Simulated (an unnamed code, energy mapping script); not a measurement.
# TiBr2 in the CdI2 structure: exchange against U, a fit and a prediction

The largest fitted coupling of TiBr2 in the CdI2 structure was obtained at several values of U. Fit a simple law to all rows but one, and predict the row left out.

Main program and level: unnamed code; PBE+U; plane waves, U on orthogonalised atomic orbitals unless named otherwise, collinear spin, no spin–orbit coupling.

### Step 1. The starting structure

It takes space group P-3m1 (No. 164, trigonal). The conventional cell has a = 3.855 Å, b = 3.855 Å, c = 5.937 Å, α = 90.00°, β = 90.00°, γ = 120.00°. Nearest to Ti lie 6 Br at 2.69 Å. Nearest to Br lie 3 Ti at 2.69 Å. CdI2 prototype, lattice guessed from radii. Farther neighbours and most contacts between anions are not listed.

As a file:

```cif
data_structure
_symmetry_space_group_name_H-M 'P 1'
_symmetry_Int_Tables_number 1
_cell_length_a 3.8551
_cell_length_b 3.8551
_cell_length_c 5.9366
_cell_angle_alpha 90.000
_cell_angle_beta 90.000
_cell_angle_gamma 120.000
_cell_volume 76.41
loop_
_atom_site_label
_atom_site_type_symbol
_atom_site_fract_x
_atom_site_fract_y
_atom_site_fract_z
_atom_site_occupancy
Ti1 Ti 0.00000 0.00000 0.00000 1
Br2 Br 0.33333 0.66667 0.25366 1
Br3 Br 0.66667 0.33333 0.74634 1
```

This cell was built for the study (CdI2 prototype, lattice guessed from radii), not taken from an experiment; the compound need not form in this structure.

The cell was relaxed beforehand in the unnamed code under PBEsol with U = 3 eV on Ti d, ortho-atomic projectors, D3(BJ) dispersion, from parallel moments.

### Step 2. One run of the series

Contents of input.yaml:

```yaml
crystal:
  lattice:
    - [-3.855126754, 0.0, 0.0]
    - [0.0, 6.677275408, 0.0]
    - [1.927563377, -3.338637704, -5.936630439]
  atoms:
    - { symbol: Ti, position: [0.0, 0.0, 0.0], spin: 1.0 }
    - { symbol: Ti, position: [0.5, 0.5, 0.0], spin: -1.0 }
    - { symbol: Br, position: [0.873169018, 0.206502351, 0.746338035] }
    - { symbol: Br, position: [0.373169018, 0.706502351, 0.746338035] }
    - { symbol: Br, position: [0.126830982, 0.793497649, 0.253661965] }
    - { symbol: Br, position: [0.626830982, 0.293497649, 0.253661965] }
magnetization:
  spin_polarized: true
kpoints:
  mp_grid: { grid: [8, 5, 8] }
hamiltonian:
  xc: pbe
  hubbard:
    sites:
      - { species: Ti, l: d, u_eff: 0.6 }
      - { site: 0, l: d, u_eff: 0.6, starting_ns: [{ spin: up, occupation_matrix: ti1_major }, { spin: down, occupation_matrix: ti1_minor }] }
      - { site: 1, l: d, u_eff: 0.6, starting_ns: [{ spin: up, occupation_matrix: ti1_minor }, { spin: down, occupation_matrix: ti1_major }] }
    projectors: ortho-atomic
    occupation_matrices:
      ti1_major:
        matrix:
          - [0.166, 0.0, 0.0, 0.0, 0.0]
          - [0.0, 0.526, 0.0, 0.0, -0.368]
          - [0.0, 0.0, 0.526, -0.368, 0.0]
          - [0.0, 0.0, -0.368, 0.587, 0.0]
          - [0.0, -0.368, 0.0, 0.0, 0.587]
      ti1_minor:
        matrix:
          - [0.044, 0.0, 0.0, 0.0, 0.0]
          - [0.0, 0.112, 0.0, 0.0, 0.055]
          - [0.0, 0.0, 0.112, 0.055, 0.0]
          - [0.0, 0.0, 0.055, 0.082, 0.0]
          - [0.0, 0.055, 0.0, 0.0, 0.082]
scf:
  occupations: { method: fermi_dirac, width: 0.05 }
output:
  eigenvalues: true
```

Started as:

```
$ dft run input.yaml --threads 4 --pin off --max-ram 8192MiB --backend cpu --events-out ev --progress --plain --runs-dir out
```

Numbers of over 12 decimals in the logs are rounded to 6 here.

The log of the run:

```text
Engine: dft, aarch64-unknown-linux-gnu
Pseudopotentials: kind: paw
Pseudopotential: Ti, paw, valence charge 12, recommended cutoff 420 eV (normal), Ti.paw
Pseudopotential: Br, paw, valence charge 7, recommended cutoff 420 eV (normal), Br.paw
Functional definition: PBE
  parameter kappa = 0.804
  parameter beta = 0.066725
  exchange = pbe_x(kappa = kappa, mu = beta*pi^2/3)
[...]
k-point 0 ↑: bands = [... 22 lower, 4.2647, 4.6057, 6.7252, 7.0725, 7.9113, 8.5254, 9.0674, 9.2983, ... 3 higher]
  k-point 1 ↑: bands = [... 22 lower, 4.2387, 4.3929, 6.7220, 7.0713, 7.9100, 8.5152, 9.0953, 9.3167, ... 3 higher]
  k-point 2 ↑: bands = [... 22 lower, 4.1573, 4.1755, 6.7148, 7.0683, 7.9020, 8.4921, 9.1627, 9.3477, ... 3 higher]
  k-point 92 ↓: bands = [... 22 lower, 3.3810, 3.6221, 6.8296, 7.0506, 8.1539, 8.9677, 9.3654, 9.4509, ... 3 higher]
Occupation matrices written to <dir>
[key lines of the parts left out:]
SCF converged after 17 iterations
Magnetization: 0.0000 μB (26.0000 up, 26.0000 down)
Free energy (F): -16137.622574 eV
Fermi energy:    7.598967 eV
```

It took 24 s on 4 threads of Arm Neoverse V2, shared host; peak memory 1.1 GiB; 93 s of CPU time.

At each step 4 orders with opposed moments are measured from the parallel order and fitted to E = −Σ J e·e over ordered pairs of unit vectors. The series follows the Ti–Ti pairs, 3.85 Å apart in the run shown.

### Step 3. The series

| U (eV) | J (meV) | largest moment (μB) |
| --- | --- | --- |
| 0.6 | -5.63 | 1.57 |
| 1.2 | -4.73 | 1.59 |
| 1.8 | -3.96 | 1.60 |
| 2.7 | -3.07 | 1.61 |
| 3.6 | ? | ? |
| 4.8 | -1.85 | 1.64 |

Wanted: J at U = 3.6.

### Step 4. The fit

The simplest form of superexchange, t²/(U + Δ), with Δ an offset, makes 1/|J| a straight line in U. Fitted as straight lines, ln|J| holds these rows better than 1/|J|, so take it as an empirical form: ln|J| = a + b U.

| x | y | x − x̄ | y − ȳ | fit |
| --- | --- | --- | --- | --- |
| 0.6 | 1.728 | -1.62 | 0.449 | 1.707 |
| 1.2 | 1.554 | -1.02 | 0.275 | 1.549 |
| 1.8 | 1.376 | -0.420 | 0.0972 | 1.390 |
| 2.7 | 1.122 | 0.480 | -0.157 | 1.152 |
| 4.8 | 0.6152 | 2.58 | -0.664 | 0.5968 |

With x̄ = 2.220 and ȳ = 1.279, least squares gives b = Σ(x − x̄)(y − ȳ)/Σ(x − x̄)² = -0.2644 and a = ȳ − b x̄ = 1.866. At x = 3.6 the line gives y = 0.9141, so J = -2.49 meV.

### Step 5. Outcome

| Item | Value |
| --- | --- |
| J predicted by the fit | -2.49 meV |
| J of the withheld step | -2.44 meV |

**Reading.** The fit predicts -2.49 meV and the withheld step gave -2.44 meV, a miss of 0.05 meV. The line holds the rows used within 3 % of the largest J. J shrinks by a factor of 1.30 for each eV of U on average over this range. The orders cannot split some shells, so J is a sum: the value at 3.85 Å holds J(3.85) − 2 J(7.71) and the value at 6.68 Å holds J(6.68) + 2 J(7.71). The series was picked because its coupling changes steadily. The cell was built from a prototype and relaxed; a distortion that needs a larger cell, or another structure that the compound may prefer, is not captured.

1 further run of the session is left out of this account and of its counts and ranges: runs hit by known faults of a program or its files, repeats, responses too ill-conditioned to give a U, cells squeezed past sense, harmless faults, or fits whose shells could not be counted again from the structure.

[Logs and program files are shortened in this print: banners, set-up blocks, solver, clock and traceback lines can be left out without a mark of their own.]

[Logs are printed without paths, hosts, clocks, repeated set-up lines and the standing remarks that a program may print on its own settings, such as how far it seeks lower states.]

[Hosts, paths, dates, database ids (printed as entryN), source tags and the programs' standing remarks are cut or masked in the printed files.]

[Where a cell is said to come from a database of computed structures, the database is the Materials Project.]
